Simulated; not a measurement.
# Al chain started as a strip of triangles: period, moment and channels by functional

Wanted: the relaxed geometry and the open channels of the Al chain started as a strip of triangles, by several methods.

Program: an electronic-structure code. Level of theory: DFT PBE, plane waves, PAW; relaxation of a chain's period, in the first sound run; inputs show where later runs differ. Results are calculated unless marked as measured.

**1. The starting structure**

The cell holds 2 atoms: 2 Al. Cell: a = 9.000 Å, b = 7.500 Å, c = 2.368 Å, α = 90.0°, β = 90.0°, γ = 90.0°. Vacuum lies along a and b. The structure's axis is c.

As a file:

```cif
data_structure
_symmetry_space_group_name_H-M 'P 1'
_symmetry_Int_Tables_number 1
_cell_length_a 9.0000
_cell_length_b 7.5000
_cell_length_c 2.3680
_cell_angle_alpha 90.000
_cell_angle_beta 90.000
_cell_angle_gamma 90.000
_cell_volume 159.84
loop_
_atom_site_label
_atom_site_type_symbol
_atom_site_fract_x
_atom_site_fract_y
_atom_site_fract_z
_atom_site_occupancy
Al1 Al 0.38760 0.50000 0.00000 1
Al2 Al 0.61240 0.50000 0.50000 1
```

**2. Relaxation of atoms and period, level PBE, cutoff 420 eV**

Band widths follow the bond lengths, so the chain is relaxed first. The atoms and the third cell vector are free; the box across stays fixed as vacuum. Moments are seeded so that a magnetic state can form if it lies lower. A Fermi-Dirac smearing is set since the result may be a metal. The pressure printed is a third of the stress's trace over the whole box, vacuum included; only the stress along the axis is relaxed.

Input file input.yaml:

```yaml
crystal:
  lattice:
    - [9.0, 0.0, 0.0]
    - [0.0, 7.5, 0.0]
    - [0.0, 0.0, 2.36797]
  atoms:
    - { symbol: Al, position: [0.387604444, 0.5, 0.0], spin: 0.5 }
    - { symbol: Al, position: [0.612395556, 0.5, 0.5], spin: 0.5 }
magnetization:
  spin_polarized: true
kpoints:
  mp_grid: { grid: [1, 1, 34] }
scf:
  occupations: { method: fermi_dirac, width: 0.05 }
hamiltonian:
  xc: pbe
relax:
  cell: { fix: [a, b, alpha, beta, gamma] }
  max_steps: 60
```

Launch:

```bash
dft run input.yaml --threads 4 --pin off --max-ram 8192MiB --backend cpu --events-out ev --progress --plain --runs-dir out
```

Numbers of over 12 decimals in the logs are rounded to 6 here.

Output:

```text
Engine: dft, aarch64-unknown-linux-gnu
Pseudopotentials: kind: paw
Pseudopotential: Al, paw, valence charge 3, recommended cutoff 420 eV (normal), Al.paw
Functional definition: PBE
  parameter kappa = 0.804
  parameter beta = 0.066725
  exchange = pbe_x(kappa = kappa, mu = beta*pi^2/3)
  correlation = pbe_c(beta = beta)
Crystal: 2 atoms, lattice volume = 159.838 Å³
Basis set: ecut = 420 eV, 3085 PW (Γ), exchange–correlation on 128×108×32 points (8 copies of the dense FFT grid, shifted against one another)
Bands: 8, of which v1, the nominal top of the filled ones, is band 3 counted from 1 (2 counted from 0)
Symmetry: 8 space group operations
Space group: Pmma (ITA 51), of the structure as read, at distance tolerance 5.4e-5 Å
Magnetic group: BNS 51.289 (UNI 387), of the structure as read, at distance tolerance 5.4e-5 Å
k-points: 18 of 34
Non-local potential: Al, projectors of the file, l = 0: 2, l = 1: 2, l = 2: 1
PAW form: soft (Blöchl's): semilocal exchange-correlation on the pseudo side does not see the compensation charge
PAW one-centre angular grid: Al, 110 points (default); XC on 64 Gauss nodes
Initial density: superposition of atomic densities (neutral atoms: chi_scale 0, normalization atom)
Starting moments: Σ|m| = 1 μB on 2 of 2 sites
Initial wavefunctions: pseudopotential atomic-orbital guess
Functional: x = pbe(κ = 0.804, μ = 0.219515), c = pbe(β = 0.066725)
SCF iter   1: F=—  HF=-1073.153945 eV  |F-HF|=—  |Δ(HF+E_count)|=         —  Δρ=1.57e-2 (↑1.19e-2 ↓1.57e-2)  dr2=2.90e0  dr2_m=4.17e-2  M=0.165 μB ∫|m|=0.165 μB  β_m=0.30  ethr=3.10e-3  ⟨swp⟩=8.9  Hψ=3225  notcnv=0
preconditioner: auto → LDOS  [metal: Δε(μ)=0.065 eV  Ē_g=6.861 eV  σ=0.050 eV  W_gap=0.31  n_scr=10 (ndim 8)  ℏωp=6.5 eV  f_vac=0.357  D(μ)=0.72/eV (n_scr^D=4)]
spin=Collinear: LDOS preconditioning applied to the charge; magnetization (m = ρ↑ − ρ↓) channel mixes plain (no charge-response kernel on spin).
SCF iter   2: F=—  HF=-1072.544205 eV  |F-HF|=—  |Δ(HF+E_count)|=   6.10e-1  Δρ=1.01e-2 (↑7.26e-3 ↓1.01e-2)  dr2=1.01e0  dr2_m=2.22e-2  M=0.129 μB ∫|m|=0.129 μB  β_m=0.30  ethr=3.10e-3  ⟨swp⟩=3.9  Hψ=911  notcnv=0  defer=12
preconditioner: auto → none  [insulator: Δε(μ)=0.172 eV  Ē_g=6.993 eV  σ=0.050 eV  W_gap=0.68  n_scr=10 (ndim 8)  ℏωp=6.7 eV  f_vac=0.384  D(μ)=0.56/eV (n_scr^D=2)  ε∞_Penn≈1.9]
SCF iter   3: F=—  HF=-1072.222025 eV  |F-HF|=—  |Δ(HF+E_count)|=   3.22e-1  Δρ=4.07e-3 (↑3.77e-3 ↓4.07e-3)  dr2=5.14e-2  dr2_m=1.27e-2  M=0.077 μB ∫|m|=0.078 μB  β_m=0.30  ethr=3.10e-3  ⟨swp⟩=3.1  Hψ=646  notcnv=0  defer=12
SCF iter   4: F=—  HF=-1072.257191 eV  |F-HF|=—  |Δ(HF+E_count)|=   3.52e-2  Δρ=2.73e-3 (↑1.97e-3 ↓2.73e-3)  dr2=2.86e-2  dr2_m=6.38e-3  M=0.073 μB ∫|m|=0.073 μB  β_m=0.30  ethr=8.56e-4  ⟨swp⟩=3.2  Hψ=652  notcnv=0  defer=15
SCF iter   5: F=—  HF=-1072.256719 eV  |F-HF|=—  |Δ(HF+E_count)|=   4.72e-4  Δρ=1.73e-3 (↑1.66e-3 ↓1.73e-3)  dr2=1.25e-3  dr2_m=3.86e-3  M=0.044 μB ∫|m|=0.045 μB  β_m=0.30  ethr=4.76e-4  ⟨swp⟩=2.2  Hψ=504  notcnv=0  defer=15
SCF iter   6: F=—  HF=-1072.262781 eV  |F-HF|=—  |Δ(HF+E_count)|=   6.06e-3  Δρ=1.24e-3 (↑1.21e-3 ↓1.24e-3)  dr2=8.26e-5  dr2_m=2.18e-3  M=0.029 μB ∫|m|=0.030 μB  β_m=0.30  ethr=2.09e-5  ⟨swp⟩=2.3  Hψ=520  notcnv=0  defer=15
SCF iter   7: F=—  HF=-1072.265519 eV  |F-HF|=—  |Δ(HF+E_count)|=   2.74e-3  Δρ=9.18e-4 (↑9.18e-4 ↓8.98e-4)  dr2=4.88e-5  dr2_m=1.20e-3  M=0.020 μB ∫|m|=0.022 μB  β_m=0.30  ethr=1.38e-6  ⟨swp⟩=2.2  Hψ=509  notcnv=0  defer=15
Mixer restart at iter 7: flushing history
spin-set hold released at iteration 7 (site moments contracting): the magnetisation degrees of freedom join the quasi-Newton model from the next iteration; the mixer history was flushed
SCF iter   8: F=—  HF=-1072.266970 eV  |F-HF|=—  |Δ(HF+E_count)|=   1.45e-3  Δρ=6.69e-4 (↑6.69e-4 ↓6.68e-4)  dr2=1.56e-5  dr2_m=6.53e-4  M=0.015 μB ∫|m|=0.016 μB  β_m=0.65  ethr=8.14e-7  ⟨swp⟩=2.3  Hψ=375  notcnv=0  defer=15
SCF iter   9: F=—  HF=-1072.268759 eV  |F-HF|=—  |Δ(HF+E_count)|=   1.79e-3  Δρ=4.69e-5 (↑4.69e-5 ↓4.46e-5)  dr2=2.06e-5  dr2_m=1.91e-6  M=0.001 μB ∫|m|=0.002 μB  β_m=0.55  ethr=2.61e-7  ⟨swp⟩=3.0  Hψ=559  notcnv=0  defer=15
SCF iter  10: F=—  HF=-1072.268723 eV  |F-HF|=—  |Δ(HF+E_count)|=   3.59e-5  Δρ=2.72e-5 (↑2.72e-5 ↓2.34e-5)  dr2=8.00e-7  dr2_m=9.01e-7  M=0.000 μB ∫|m|=0.001 μB  β_m=0.78  ethr=2.61e-7  ⟨swp⟩=2.4  Hψ=359  notcnv=0  defer=15
SCF iter  11: F=—  HF=-1072.268727 eV  |F-HF|=—  |Δ(HF+E_count)|=   3.23e-6  Δρ=1.12e-5 (↑1.12e-5 ↓1.11e-5)  dr2=1.41e-7  dr2_m=1.74e-7  M=0.000 μB ∫|m|=0.001 μB  β_m=0.83  ethr=1.33e-8  ⟨swp⟩=2.1  Hψ=392  notcnv=0  defer=15
SCF iter  12: F=—  HF=-1072.268727 eV  |F-HF|=—  |Δ(HF+E_count)|=   7.24e-7  Δρ=4.03e-6 (↑3.34e-6 ↓4.03e-6)  dr2=9.15e-9  dr2_m=1.96e-8  M=0.000 μB ∫|m|=0.000 μB  β_m=0.91  ethr=1.67e-9  ⟨swp⟩=5.0  Hψ=851  notcnv=0
SCF iter  13: F=—  HF=-1072.268728 eV  |F-HF|=—  |Δ(HF+E_count)|=   9.57e-8  Δρ=5.83e-7 (↑5.83e-7 ↓4.64e-7)  dr2=4.96e-10  dr2_m=3.52e-10  M=0.000 μB ∫|m|=0.000 μB  β_m=0.87  ethr=1.52e-10  ⟨swp⟩=4.1  Hψ=750  notcnv=0
SCF iter  14: F=—  HF=-1072.268728 eV  |F-HF|=—  |Δ(HF+E_count)|=   1.67e-9  Δρ=9.28e-8 (↑8.15e-8 ↓9.28e-8)  dr2=1.40e-12  dr2_m=1.08e-11  M=0.000 μB ∫|m|=0.000 μB  β_m=0.93  ethr=8.27e-12  ⟨swp⟩=3.0  Hψ=636  notcnv=0
SCF iter  15: F=-1072.268728 eV  HF=-1072.268728 eV  |F-HF|=9.09e-13  |Δ(HF+E_count)|=  6.80e-11  Δρ=1.31e-8 (↑1.31e-8 ↓1.28e-8)  dr2=1.06e-14  dr2_m=2.43e-13  M=0.000 μB ∫|m|=0.000 μB  ethr=1.00e-12  ⟨swp⟩=2.0  Hψ=527  notcnv=0
WARN: the starting moments were not kept: the SCF closed with an absolute magnetisation of 1.0e-6 μB, where they sum to 1 μB in size (2 sites). That is at most 0.1 of that sum. Measured as dr2_m measures the in/out step, that magnetisation stands 9.0e-14 eV from none, at or under the dr2_threshold of 1.0e-7 eV: it is no larger than a step whose dr2_m would equal this threshold. The system may hold no moment; this SCF [...]
SCF 1 converged in 15 iterations: F = -1072.268728 eV  dr2 = 1.06e-14
  greatest PAW one-centre occupation: 0.480 electrons in one spin orbital (limit 2), on the Al atom at site 1 (counted from 0), in its partial waves of l = 0
relax step   1: F+E_penalty+E_count = -1072.26872753 eV  Δ(F+E_penalty+E_count) = +0.000e0 eV  max|allowed force component| = 3.055e0 eV/Å  Δτ_max = 0.0000 Å  P = +3.807 GPa  Ω = 159.838 Å³  fix = [a, b, alpha, beta, gamma]  reactions: a +5.853, b +0.214 GPa  (15 SCF iters, dr2 threshold 1.00e-7 eV, accepted)
Crystal: 2 atoms, lattice volume = 163.573 Å³
[...]
SCF iter   9: F=-1072.800930 eV  HF=-1072.800930 eV  |F-HF|=1.14e-12  |Δ(HF+E_count)|=  1.91e-10  Δρ=1.59e-8 (↑1.55e-8 ↓1.59e-8)  dr2=6.17e-13  dr2_m=2.98e-13  M=0.000 μB ∫|m|=0.000 μB  ethr=1.00e-12  ⟨swp⟩=1.0  Hψ=832  notcnv=0
the starting moments were not kept: the SCF closed with an absolute magnetisation of 1.9e-6 μB, where they sum to 1 μB in size (2 sites). That is at most 0.1 of that sum. Measured as dr2_m measures the in/out step, that magnetisation stands 1.9e-13 eV from none, at or under the dr2_threshold of 2.0e-7 eV: it is no larger than a step whose dr2_m would equal this threshold.
SCF 3 converged in 9 iterations: F = -1072.800930 eV  dr2 = 6.17e-13
  greatest PAW one-centre occupation: 0.463 electrons in one spin orbital (limit 2), on the Al atom at site 1 (counted from 0), in its partial waves of l = 0
relax step   3: F+E_penalty+E_count = -1072.80093024 eV  Δ(F+E_penalty+E_count) = -1.145e-1 eV  max|allowed force component| = 5.149e-1 eV/Å  Δτ_max = 0.0587 Å  P = +0.434 GPa  Ω = 165.419 Å³  energy of the carried Pulay correction = -4.564e-4 eV  fix = [a, b, alpha, beta, gamma]  reactions: a +0.701, b +0.247 GPa  (9 SCF iters, dr2 threshold 2.00e-7 eV, accepted)
[...]
relax step   4: F+E_penalty+E_count = -1072.82406706 eV  Δ(F+E_penalty+E_count) = -2.314e-2 eV  max|allowed force component| = 1.969e-1 eV/Å  Δτ_max = 0.0855 Å  P = -0.233 GPa  Ω = 165.406 Å³  energy of the carried Pulay correction = -4.553e-4 eV  fix = [a, b, alpha, beta, gamma]  reactions: a -1.009, b +0.264 GPa  (8 SCF iters, dr2 threshold 2.00e-7 eV, accepted)
[...]
relax step   5: F+E_penalty+E_count = -1072.82964059 eV  Δ(F+E_penalty+E_count) = -5.574e-3 eV  max|allowed force component| = 7.305e-3 eV/Å  Δτ_max = 0.0285 Å  P = -0.077 GPa  Ω = 165.606 Å³  energy of the carried Pulay correction = -4.714e-4 eV  fix = [a, b, alpha, beta, gamma]  reactions: a -0.491, b +0.256 GPa  (8 SCF iters, dr2 threshold 2.00e-7 eV, accepted)
Basis set: ecut = 420 eV, 3219 PW (Γ), exchange–correlation on 128×108×36 points (8 copies of the dense FFT grid, shifted against one another)
Initial wavefunctions: pseudopotential atomic-orbital guess (no wavefunctions were taken with the density)
iter 1 solved again at ethr=2.94e-6 eV; its pass at ethr=3.10e-3 eV (dr2=1.76e-4 eV) is discarded
SCF iter   1: F=—  HF=-1072.830245 eV  |F-HF|=—  |Δ(HF+E_count)|=         —  Δρ=1.10e-5 (↑1.10e-5 ↓1.10e-5)  dr2=7.06e-8  dr2_m=1.75e-12  M=-0.000 μB ∫|m|=0.000 μB  β_m=0.30  ethr=2.94e-6  ⟨swp⟩=3.1  Hψ=3714  notcnv=0
eigensolver tolerance schedule: the retry pair's looser diagonalisation over-reported the residual by 2495.45 of it (diagonalisation noise at an unbounded share of the residual, at the tolerance the schedule requests for it); recorded, not acted on — ethr = c·dr2/N_el stays at c = 1.0e-1
preconditioner: auto → none  [insulator: Δε(μ)=0.223 eV  Ē_g=6.733 eV  σ=0.050 eV  W_gap=0.81  n_scr=10 (ndim 8)  ℏωp=7.1 eV  f_vac=0.389  D(μ)=0.46/eV (n_scr^D=2)  ε∞_Penn≈2.1]
SCF iter   2: F=—  HF=-1072.830250 eV  |F-HF|=—  |Δ(HF+E_count)|=   4.92e-6  Δρ=7.73e-6 (↑7.73e-6 ↓7.73e-6)  dr2=3.43e-8  dr2_m=1.11e-12  M=-0.000 μB ∫|m|=0.000 μB  β_m=0.63  ethr=1.18e-9  ⟨swp⟩=2.9  Hψ=464  notcnv=0
SCF iter   3: F=—  HF=-1072.830258 eV  |F-HF|=—  |Δ(HF+E_count)|=   8.47e-6  Δρ=5.32e-7 (↑5.32e-7 ↓5.32e-7)  dr2=3.43e-9  dr2_m=6.71e-14  M=-0.000 μB ∫|m|=0.000 μB  β_m=0.53  ethr=5.71e-10  ⟨swp⟩=2.5  Hψ=420  notcnv=0
SCF iter   4: F=—  HF=-1072.830258 eV  |F-HF|=—  |Δ(HF+E_count)|=   1.88e-8  Δρ=1.84e-7 (↑1.84e-7 ↓1.82e-7)  dr2=2.55e-10  dr2_m=4.22e-14  M=-0.000 μB ∫|m|=0.000 μB  β_m=0.76  ethr=5.71e-11  ⟨swp⟩=2.0  Hψ=352  notcnv=0
SCF iter   5: F=—  HF=-1072.830258 eV  |F-HF|=—  |Δ(HF+E_count)|=   2.70e-8  Δρ=5.19e-8 (↑5.15e-8 ↓5.19e-8)  dr2=4.19e-11  dr2_m=9.04e-15  M=-0.000 μB ∫|m|=0.000 μB  β_m=0.67  ethr=4.25e-12  ⟨swp⟩=3.0  Hψ=516  notcnv=0
SCF iter   6: F=-1072.830258 eV  HF=-1072.830258 eV  |F-HF|=8.25e-11  |Δ(HF+E_count)|=  2.54e-10  Δρ=1.27e-8 (↑1.27e-8 ↓1.21e-8)  dr2=1.49e-12  dr2_m=4.14e-15  M=-0.000 μB ∫|m|=0.000 μB  ethr=1.00e-12  ⟨swp⟩=6.0  Hψ=955  notcnv=0
the starting moments were not kept: the SCF closed with an absolute magnetisation of 1.1e-7 μB, where they sum to 1 μB in size (2 sites). That is at most 0.1 of that sum. Measured as dr2_m measures the in/out step, that magnetisation stands 1.0e-15 eV from none, at or under the dr2_threshold of 2.0e-11 eV: it is no larger than a step whose dr2_m would equal this threshold.
SCF 6 converged in 6 iterations: F = -1072.830258 eV  dr2 = 1.49e-12
relax step   6: F+E_penalty+E_count = -1072.83025834 eV  Δ(F+E_penalty+E_count) = -6.178e-4 eV  max|allowed force component| = 7.344e-3 eV/Å  Δτ_max = 0.0000 Å  P = -0.072 GPa  Ω = 165.606 Å³  fix = [a, b, alpha, beta, gamma]  reactions: a -0.487, b +0.259 GPa  stress off target by 1.23e-2 GPa on what of the cell is left free  SCF on the basis re-selected at this cell (its energy is not comparable with the rows above)  (6 SCF iters)
basis re-selected at this cell: Δ(F+E_penalty+E_count) = -6.178e-4 eV, ΔP = +0.005 GPa vs the last step (what re-selecting the basis moved, of the pressure what is left beyond the Pulay correction that the steps carried, after the strain that the cell walked since its last selection, with what the two solves' SCF thresholds leave and, on support functions, any second-order correction that the steps lacked; it is no measure of the basis error at this ecutwfc). The dense FFT grid was sized anew with the basis: this SCF ran on 64×54×18 points, the steps before it on 64×54×16, so part of this shift can come from that change (see relax.cell in the input reference). [rest of the remark cut]
SCF converged after 6 iterations
Magnetization: -0.0000 μB (3.0000 up, 3.0000 down)
Absolute magnetization: 0.0000 μB (∫|ρ↑−ρ↓|, with the PAW one-centre terms)
Spin contamination: 0.0000 ħ² per cell (⟨S²⟩ above its minimum at these occupations)
Per-site moments (μB) at R_I (Å): [(-1.3915692441273172e-9, 1.012034), (-1.391569235942893e-9, 1.012034)]
Free energy (F): -1072.830258 eV
Harris-Foulkes:  -1072.830258 eV  (|F-HF|=8.25e-11)
Internal energy: -1072.825816 eV  (E = F + TS)
E sigma→0 (E₀):  -1072.828037 eV
Entropy (-TS):   -0.004443 eV (-2.221 meV/atom)
Fermi energy:    -1.627040 eV
--- Per-component energies (eV) ---
  E_band       = -30.977371
  E_kinetic    = 40.256773
  E_local      = -179.020667  (includes V_loc(G=0)·N_el)
  E_nonlocal   = 21.827158
  E_hartree    = 72.944662
  E_xc         = -75.379720
  E_vxc        = -52.339399  (∫ρ·V_xc dr)
  E_paw        = -934.958445  (= ΣΔE_a)
  E_vpaw       = -7.590548  (= ΣTr[D̂ρ^β])
  E_aug_tail   = -0.000004  (compensation charges beyond the density's cutoff)
  E_ewald      = -18.495573
  E_smearing   = -0.004443  (= −TS)
  E_closure    = 0.000000  (closes the sum)
  Σ components = -1072.830258   (vs F -1072.830258, Δ=0.00e0)
--- Forces (eV/Å), atoms counted from 1 ---
  atom   1  Al    -0.00734390     0.00000000     0.00000000
  atom   2  Al     0.00734390     0.00000000     0.00000000
  max |Σ_I F_I| component: 8.67e-19 eV/Å
--- Stress (GPa, compression-positive) ---
       -0.487358       0.000000       0.000000
        0.000000       0.258610       0.000000
        0.000000       0.000000       0.012296
  P = ⅓ Tr σ = -0.0722 GPa (-0.722 kbar)
--- Relaxed structure (5 steps of the walk, 5 accepted, 1 SCFs on fresh bases) ---
  F+E_penalty+E_count = -1072.83025834 eV   max|allowed force component| = 7.344e-3 eV/Å   (the final SCF, on the basis selected at the relaxed cell)
  cell:  # Å, volume = 165.6055 Å³
    - [9.0, 0.0, 0.0]
    - [0.0, 7.5, 0.0]
    - [0.0, 0.0, 2.453415]
  atoms:
    - { symbol: Al, position: [0.365810, 0.5, 0.0] }
    - { symbol: Al, position: [0.634190, 0.5, 0.5] }
```

The job ended after 12 s (4 threads of Arm Neoverse N1, shared host; peak memory 0.38 GiB; 44 s of CPU time).

The steps of the relaxation:

| step | energy less that of the first step (eV) | largest force component (eV/Å) | pressure (GPa) | volume (Å³) |
| --- | --- | --- | --- | --- |
| 1 | 0.0000 | 3.0545 | 3.81 | 159.84 |
| 2 | -0.4177 | 1.2765 | 1.48 | 163.57 |
| 3 | -0.5322 | 0.5149 | 0.43 | 165.42 |
| 4 | -0.5553 | 0.1969 | -0.23 | 165.41 |
| 5 | -0.5609 | 0.0073 | -0.08 | 165.61 |
| 6* | -0.5615 | 0.0073 | -0.07 | 165.61 |

Relaxation steps marked * repeat the geometry before them on a plane-wave basis chosen anew for their cell, so energy and pressure can jump there.

Forces are held to the 8 operations that the run works with; a distortion that breaks them can't arise in this run.

```csv
cell as run,before,after,change
c (Å),2.368,2.453,+3.6 %
```

The atoms that moved most (Å, along periodic axes as changes of fractional coordinates times the final cell, across vacuum about the mean position):

```csv
atom,dx,dy,dz,length
Al1,-0.196,0.000,0.000,0.196
Al2,0.196,0.000,0.000,0.196
```

The relaxed structure:

```cif
data_structure
_symmetry_space_group_name_H-M 'P 1'
_symmetry_Int_Tables_number 1
_cell_length_a 9.0000
_cell_length_b 7.5000
_cell_length_c 2.4534
_cell_angle_alpha 90.000
_cell_angle_beta 90.000
_cell_angle_gamma 90.000
_cell_volume 165.61
loop_
_atom_site_label
_atom_site_type_symbol
_atom_site_fract_x
_atom_site_fract_y
_atom_site_fract_z
_atom_site_occupancy
Al1 Al 0.36581 0.50000 0.00000 1
Al2 Al 0.63419 0.50000 0.50000 1
```

This step gave:

- energy at zero smearing: -1072.8280 eV
- cell length along the wire: 2.453 Å

The cell's length comes to 2.453 Å with no moment.

(Continued in part 2 of 4.)

[Logs are printed without paths, hosts, clocks, repeated set-up lines and the standing remarks that a program may print on its own settings, such as how far it seeks lower states.]

[Hosts, paths, dates, database ids (printed as entryN), source tags and the programs' standing remarks are cut or masked in the printed files.]
